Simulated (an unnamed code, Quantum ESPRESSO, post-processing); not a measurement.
# Gate doping of 1T-TiO2, 1 layer, part 4 of 7

How rigid are the bands of 1T-TiO2, 1 layer under field-effect doping?

Quantum ESPRESSO 7.5; plane-wave DFT, PBE, GBRV ultrasoft pseudopotentials; geometry by the unnamed code with PAW datasets.

So far. Step 3 (Ground state: neutral sheet, no gate): The run needed 16 iterations to bring the estimated error under 1e-07 Ry. Step 6 (Bands along a path: neutral sheet, no gate): Along this path the valence top lies between K and Γ and the conduction bottom at Γ.

### 7. Self-consistent run: charge -0.031 e against a gate

gate = .true. adds a charged plate at zgate that balances tot_charge; a barrier (block_1 to block_2, block_height) keeps the electrons off it, and dipfield leaves the far side free of field. Negative tot_charge adds electrons. The total energies that the log prints beside a gate are not used here.

Contents of g1.in:

```
&control
  prefix = 'g1'
  outdir = './out'
  pseudo_dir = './pseudo'
  calculation = 'scf'
  tprnfor = .true.
  tefield = .true.
  dipfield = .true.
  gate = .true.
/
&system
  ibrav = 0
  nat = 3
  ntyp = 2
  ecutwfc = 40
  ecutrho = 200
  occupations = 'smearing'
  smearing = 'fd'
  degauss = 0.004
  edir = 3
  emaxpos = 0.22511
  eopreg = 0.01
  eamp = 0.0
  zgate = 0.23711
  block = .true.
  block_1 = 0.155348
  block_2 = 0.318872
  block_height = 2.0
  tot_charge = -0.031
  nbnd = 18
/
&electrons
  conv_thr = 1e-07
  mixing_beta = 0.4
  electron_maxstep = 120
  mixing_mode = 'local-TF'
  startingpot = 'file'
/
ATOMIC_SPECIES
  O   15.9990  o_pbe_v1.2.uspp.F.UPF
  Ti  47.8670  ti_pbe_v1.4.uspp.F.UPF
CELL_PARAMETERS angstrom
  2.98951011960843 -0.00000000000000 -0.00000000000000
  -1.49475505980422 2.58899170845156 0.00000000000000
  -0.00000000000000 0.00000000000000 24.46119212310000
ATOMIC_POSITIONS crystal
  O   0.666666666667 0.333333333333 0.460563680441
  Ti  0.000000000000 -0.000000000000 0.500000001947
  O   0.333333333333 0.666666666667 0.539436317612
K_POINTS automatic
  12 12 1 0 0 0
```

The run is started by

```console
> cp -r out/g0.save out/g1.save
> OMP_NUM_THREADS=1 mpirun -n 4 pw.x -nk 4 -in g1.in > g1.out
```

Log:

```text
[banner, memory and clock lines left out]
Program PWSCF v.7.5 starts
[citation notice left out]

[...]
Message from routine setup:
[...]
bravais-lattice index     =            0
     lattice parameter (alat)  =       5.6494  a.u.
     unit-cell volume          =    1277.6294 (a.u.)^3
     number of atoms/cell      =            3
     number of atomic types    =            2
     number of electrons       =        24.03
     number of Kohn-Sham states=           18
     kinetic-energy cutoff     =      40.0000  Ry
     charge density cutoff     =     200.0000  Ry
     scf convergence threshold =      1.0E-07
     mixing beta               =       0.4000
     number of iterations used =            8  local-TF  mixing
     Exchange-correlation=  SLA  PW   PBX  PBC
                           (   1   4   3   4   0   0   0)

[...]
PseudoPot. # 1 for O  read from file:
     ./pseudo/o_pbe_v1.2.uspp.F.UPF
     Pseudo is Ultrasoft + core correction, Zval =  6.0
     Generated by new atomic code, or converted to UPF format
     Using radial grid of  737 points,  5 beta functions with:
                l(1) =   0
                l(2) =   0
                l(3) =   1
                l(4) =   1
                l(5) =   2
     Q(r) pseudized with  8 coefficients,  rinner =    0.900   0.900   0.900
                                                       0.900   0.900

     PseudoPot. # 2 for Ti read from file:
     ./pseudo/ti_pbe_v1.4.uspp.F.UPF
     Pseudo is Ultrasoft + core correction, Zval = 12.0
     Generated by new atomic code, or converted to UPF format
     Using radial grid of  851 points,  6 beta functions with:
                l(1) =   0
                l(2) =   0
                l(3) =   1
                l(4) =   1
                l(5) =   2
                l(6) =   2
     Q(r) pseudized with  6 coefficients,  rinner =    1.000   1.000   1.000
                                                       1.000   1.000

     atomic species   valence    mass     pseudopotential
     O                 6.00    15.99900     O ( 1.00)
     Ti               12.00    47.86700     Ti( 1.00)

      6 Sym. Ops. (no inversion) found

                                    s                        frac. trans.

      isym =  1     identity

 cryst.   s( 1) = (     1          0          0      )
                  (     0          1          0      )
                  (     0          0          1      )

 cart.    s( 1) = (  1.0000000 -0.0000000  0.0000000 )
                  (  0.0000000  1.0000000  0.0000000 )
                  (  0.0000000  0.0000000  1.0000000 )

      isym =  2     120 deg rotation - cryst. axis [0,0,1]

 cryst.   s( 2) = (     0          1          0      )
                  (    -1         -1          0      )
                  (     0          0          1      )

 cart.    s( 2) = ( -0.5000000 -0.8660254  0.0000000 )
                  (  0.8660254 -0.5000000  0.0000000 )
                  (  0.0000000  0.0000000  1.0000000 )

      isym =  3     120 deg rotation - cryst. axis [0,0,-1]

 cryst.   s( 3) = (    -1         -1          0      )
                  (     1          0          0      )
                  (     0          0          1      )

 cart.    s( 3) = ( -0.5000000  0.8660254  0.0000000 )
                  ( -0.8660254 -0.5000000  0.0000000 )
                  (  0.0000000  0.0000000  1.0000000 )

      isym =  4     inv. 180 deg rotation - cart. axis [1,0,0]

 cryst.   s( 4) = (    -1          0          0      )
                  (     1          1          0      )
                  (     0          0          1      )

 cart.    s( 4) = ( -1.0000000 -0.0000000  0.0000000 )
                  (  0.0000000  1.0000000  0.0000000 )
                  (  0.0000000  0.0000000  1.0000000 )

      isym =  5     inv. 180 deg rotation - cryst. axis [0,1,0]

 cryst.   s( 5) = (     1          1          0      )
                  (     0         -1          0      )
                  (     0          0          1      )

 cart.    s( 5) = (  0.5000000  0.8660254  0.0000000 )
                  (  0.8660254 -0.5000000  0.0000000 )
                  (  0.0000000  0.0000000  1.0000000 )

      isym =  6     inv. 180 deg rotation - cryst. axis [1,1,0]

 cryst.   s( 6) = (     0         -1          0      )
                  (    -1          0          0      )
                  (     0          0          1      )

 cart.    s( 6) = (  0.5000000 -0.8660254  0.0000000 )
                  ( -0.8660254 -0.5000000  0.0000000 )
                  (  0.0000000  0.0000000  1.0000000 )

[...]
number of k points=    19  Fermi-Dirac smearing, width (Ry)=  0.0040
[...]
Dense  grid:    61007 G-vectors     FFT dimensions: (  25,  25, 216)

     Smooth grid:    43723 G-vectors     FFT dimensions: (  24,  24, 192)

     Adding charged plate to compensate the charge of the system - add_gatefield
     see PRB 89, 245406 (2014), works only for 2D systems perpendicular to z
                                i.e. 3rd lattice vector is (0,0,c)

        prefactor of the potential in [Ha a.u.]:    -0.007047
               position of the gate within cell:     0.23711
         ion-gate + gate-gate contribution to the total energy:    -3.014437
                         gate-gate contribution:     0.001683

        Adding potential to prevent charge spilling into region of the gate
[...]
negative rho (up, down):  7.577E-03 0.000E+00

[...]
Dipole               -0.2695 Ry au,         -0.6849 Debye
[...]
total energy              =    -186.81401471 Ry
     estimated scf accuracy    <       0.00007301 Ry

     iteration #  6     ecut=    40.00 Ry     beta= 0.40
[...]
[...]
------------------
[...]
negative rho (up, down):  6.924E-03 0.000E+00

[...]
Dipole               -0.2606 Ry au,         -0.6623 Debye
[...]
total energy              =    -186.81399611 Ry
     estimated scf accuracy    <       0.00003929 Ry

[...]
iteration # 11     ecut=    40.00 Ry     beta= 0.40
[...]
[...]
------------------
[...]
negative rho (up, down):  5.874E-03 0.000E+00

[...]
Dipole               -0.2863 Ry au,         -0.7276 Debye
[...]
total energy              =    -186.81396889 Ry
     estimated scf accuracy    <       0.00000214 Ry

     iteration # 12     ecut=    40.00 Ry     beta= 0.40
[...]
[...]
------------------
[...]
negative rho (up, down):  5.825E-03 0.000E+00

[...]
Dipole               -0.2875 Ry au,         -0.7308 Debye
[...]
total energy              =    -186.81396876 Ry
     estimated scf accuracy    <       0.00000064 Ry

     iteration # 13     ecut=    40.00 Ry     beta= 0.40
[...]
[...]
------------------
[...]
negative rho (up, down):  5.734E-03 0.000E+00

[...]
Dipole               -0.2881 Ry au,         -0.7324 Debye
[...]
total energy              =    -186.81396866 Ry
     estimated scf accuracy    <       0.00000037 Ry

     iteration # 14     ecut=    40.00 Ry     beta= 0.40
[...]
[...]
------------------
[...]
negative rho (up, down):  5.707E-03 0.000E+00

[...]
Dipole               -0.2880 Ry au,         -0.7320 Debye
[...]
End of self-consistent calculation

          k = 0.0000 0.0000 0.0000 (  5481 PWs)   bands (ev):

   -61.4279 -37.7059 -37.4233 -37.4233 -22.5528 -20.7781  -8.8289  -8.7757
    -8.7757  -5.8603  -5.3595  -5.3595  -2.4150  -2.4150  -0.7272   1.7674
     1.7674   1.9698

     occupation numbers
     1.0000   1.0000   1.0000   1.0000   1.0000   1.0000   1.0000   1.0000
     1.0000   1.0000   1.0000   1.0000   0.4597   0.4597   0.0000   0.0000
     0.0000   0.0000

          k = 0.0000 0.0962 0.0000 (  5464 PWs)   bands (ev):

   -61.4231 -37.6974 -37.4642 -37.4309 -22.4618 -20.8244  -8.8284  -8.7286
    -8.7043  -5.7818  -5.6391  -5.5120  -2.3185  -2.2501  -0.7538   1.4937
     1.7234   2.1748

     occupation numbers
     1.0000   1.0000   1.0000   1.0000   1.0000   1.0000   1.0000   1.0000
     1.0000   1.0000   1.0000   1.0000   0.1262   0.0395   0.0000   0.0000
     0.0000   0.0000

[...]
the Fermi energy is    -2.4238 ev

!    total energy              =    -186.81396862 Ry
     estimated scf accuracy    <       0.00000009 Ry
     smearing contrib. (-TS)   =      -0.00036945 Ry
     internal energy E=F+TS    =    -186.81359916 Ry

     The total energy is F=E-TS. E is the sum of the following terms:
     one-electron contribution =   -1633.80551150 Ry
     hartree contribution      =     817.39540874 Ry
     xc contribution           =     -32.62420315 Ry
     ewald contribution        =     665.23432834 Ry
     electric field correction =       0.00081577 Ry
     gate field correction     =      -3.01443736 Ry

     convergence has been achieved in  14 iterations

     negative rho (up, down):  5.707E-03 0.000E+00

     Forces acting on atoms (cartesian axes, Ry/au):

     atom    1 type  1   force =     0.00000000    0.00000000   -0.00925689
     atom    2 type  2   force =     0.00000000    0.00000000    0.00988964
     atom    3 type  1   force =     0.00000000   -0.00000000   -0.00063275
     The non-local contrib.  to forces
     atom    1 type  1   force =     0.00000000   -0.00000000    0.76221826
     atom    2 type  2   force =     0.00000000    0.00000000   -0.00228440
     atom    3 type  1   force =     0.00000000    0.00000000   -0.81004411
     The ionic contribution  to forces
     atom    1 type  1   force =    -0.00000000    0.00000000  -36.33846136
     atom    2 type  2   force =     0.00000000    0.00000000    0.00000166
     atom    3 type  1   force =     0.00000000   -0.00000000   36.33845970
     The local contribution  to forces
     atom    1 type  1   force =    -0.00000000    0.00000000   35.48840492
     atom    2 type  2   force =    -0.00000000    0.00000000   -0.13594073
     atom    3 type  1   force =     0.00000000   -0.00000000  -35.59904249
     The core correction contribution to forces
     atom    1 type  1   force =    -0.00000000    0.00000000   -0.00279296
     atom    2 type  2   force =     0.00000000   -0.00000000   -0.00021881
     atom    3 type  1   force =     0.00000000   -0.00000000    0.00309301
     The Hubbard contrib.    to forces
     atom    1 type  1   force =     0.00000000    0.00000000    0.00000000
     atom    2 type  2   force =     0.00000000    0.00000000    0.00000000
     atom    3 type  1   force =     0.00000000    0.00000000    0.00000000
     The SCF correction term to forces
     atom    1 type  1   force =     0.00000000   -0.00000000    0.00049631
     atom    2 type  2   force =     0.00000001    0.00000002    0.00002980
     atom    3 type  1   force =     0.00000000   -0.00000000   -0.00063697

     Gate contribution to forces:
     atom    1 type  1   force =     0.00000000    0.00000000    0.04677268
     atom    2 type  2   force =     0.00000000    0.00000000    0.08020552
     atom    3 type  1   force =     0.00000000    0.00000000    0.03343284

     Total force =     0.013561     Total SCF correction =     0.000808

[...]
```

Read from the output:

| Property | Result |
| --- | --- |
| Fermi energy | -2.424 eV |

The run needed 14 iterations to bring the estimated error under 1e-07 Ry.

### 8. Valence density

Contents of g1.rho.in:

```
&inputpp
  prefix = 'g1'
  outdir = './out'
  filplot = 'g1.rho.dat'
  plot_num = 0
/
```

The run is started by

```console
> OMP_NUM_THREADS=1 mpirun -n 4 pp.x -in g1.rho.in > g1.rho.out
```

This step gave:

- electrons by integration: 24.03 e

The density integrates to 24.031 electrons, as the 24.03 of the input ask.

### 9. Potential by pp.x

The potential should show the barrier, the kink at the plate, the step of the dipole correction and a flat far side.

Contents of g1.pot.in:

```
&inputpp
  prefix = 'g1'
  outdir = './out'
  filplot = 'g1.pot.dat'
  plot_num = 11
/
```

The run is started by

```console
> OMP_NUM_THREADS=1 mpirun -n 4 pp.x -in g1.pot.in > g1.pot.out
```

Log:

```text
[banner, memory and clock lines left out]
Program POST-PROC v.7.5 starts
[citation notice left out]

[...]
./out/g1.save/

[...]
negative rho (up, down):  5.707E-03 0.000E+00

     Adding external electric field

     Computed dipole along edir(3) :
        Dipole               -0.2880 Ry au,         -0.7320 Debye
        Dipole field         -0.0028 Ry au,

        Potential amp.        0.2593 Ry
        Total length         45.7627 bohr

     Calling punch_plot, plot_num =  11

     Adding external electric field

     Computed dipole along edir(3) :
        Dipole               -0.2880 Ry au,         -0.7320 Debye
        Dipole field         -0.0028 Ry au,

        Potential amp.        0.2593 Ry
        Total length         45.7627 bohr

     Writing data to file  g1.pot.dat
     Message from routine chdens:
     namelist plot not found or invalid, exiting
```

Electrostatic potential energy of an electron, with the sawtooth; zero at the Fermi level. Potential energy, planar mean against z:

z (Å), potential energy, planar mean (eV) and a bar from the least value:
```
        0        5.6 ##############
        1        5.6 ##############
        2        5.6 ##############
        3        5.6 ##############
        4       26.7 ##########################
        5       32.8 ##############################
        6       29.4 ############################
        7       30.1 ############################
        8        3.6 #############
        9        4.3 #############
       10        4.7 ##############
       11       -5.0 ########
       12      -18.4 
       13      -11.8 ####
       14        4.1 #############
       15        5.5 ##############
       16        5.6 ##############
       17        5.6 ##############
       18        5.6 ##############
       19        5.6 ##############
       20        5.6 ##############
       21        5.6 ##############
       22        5.6 ##############
       23        5.6 ##############
       24        5.6 ##############
```

### 10. Induced charge

The planar mean oscillates, so the rows of the table below give means over windows of 0.5 Å about each position, cut where the curve ends. Its maxima inside the range that stand out by 2 % of the span (Å: e/Å³): 10.65: 0.00275, 11.44: 0.00134, 12.57: 6.4e-4. Its minima: 11.21: 0.00108, 12.23: -7.0e-4, 13.59: -1.2e-4.

Planar mean against z; means over each step:

| z (Å) | planar mean (e/Å³) |
| --- | --- |
| 6.5 | -1.4e-7 |
| 7.0 | -5.9e-7 |
| 7.5 | -1.2e-6 |
| 8.0 | 6.0e-6 |
| 8.5 | 3.9e-5 |
| 9.0 | 1.5e-4 |
| 9.5 | 4.7e-4 |
| 10.0 | 0.00132 |
| 10.5 | 0.00249 |
| 11.0 | 0.00167 |
| 11.5 | 0.00118 |
| 12.0 | 3.4e-4 |
| 12.5 | 2.5e-4 |
| 13.0 | 2.6e-4 |
| 13.5 | -5.3e-5 |
| 14.0 | -7.0e-5 |
| 14.5 | -2.1e-5 |
| 15.0 | -5.3e-6 |
| 15.5 | -1.4e-6 |
| 16.0 | -3.7e-7 |
| 16.5 | -9.0e-8 |

The running integral, electrons below z by z:

z (Å), running integral, electrons below z (e/Å²) and a bar from the least value:
```
        8    0.00000 
        9    0.00006 
       10    0.00066 #####
       11    0.00285 #####################
       12    0.00388 #############################
       13    0.00405 ##############################
       14    0.00403 ##############################
       15    0.00401 ##############################
       16    0.00401 ##############################
       17    0.00401 ##############################
       18    0.00401 ##############################
       19    0.00401 ##############################
       20    0.00401 ##############################
       21    0.00401 ##############################
       22    0.00401 ##############################
       23    0.00401 ##############################
       24    0.00401 ##############################
```

(Continued in part 5 of 7.)

[Logs are printed without paths, hosts, clocks, repeated set-up lines and the standing remarks that a program may print on its own settings, such as how far it seeks lower states.]

[Hosts, paths, dates, database ids (printed as entryN), source tags and the programs' standing remarks are cut or masked in the printed files.]

[Maps of the electrostatic potential energy from the unnamed code leave out the sawtooth potential of an applied field or a dipole correction, so their vacuum need not be flat; planar profiles and work functions include it.]
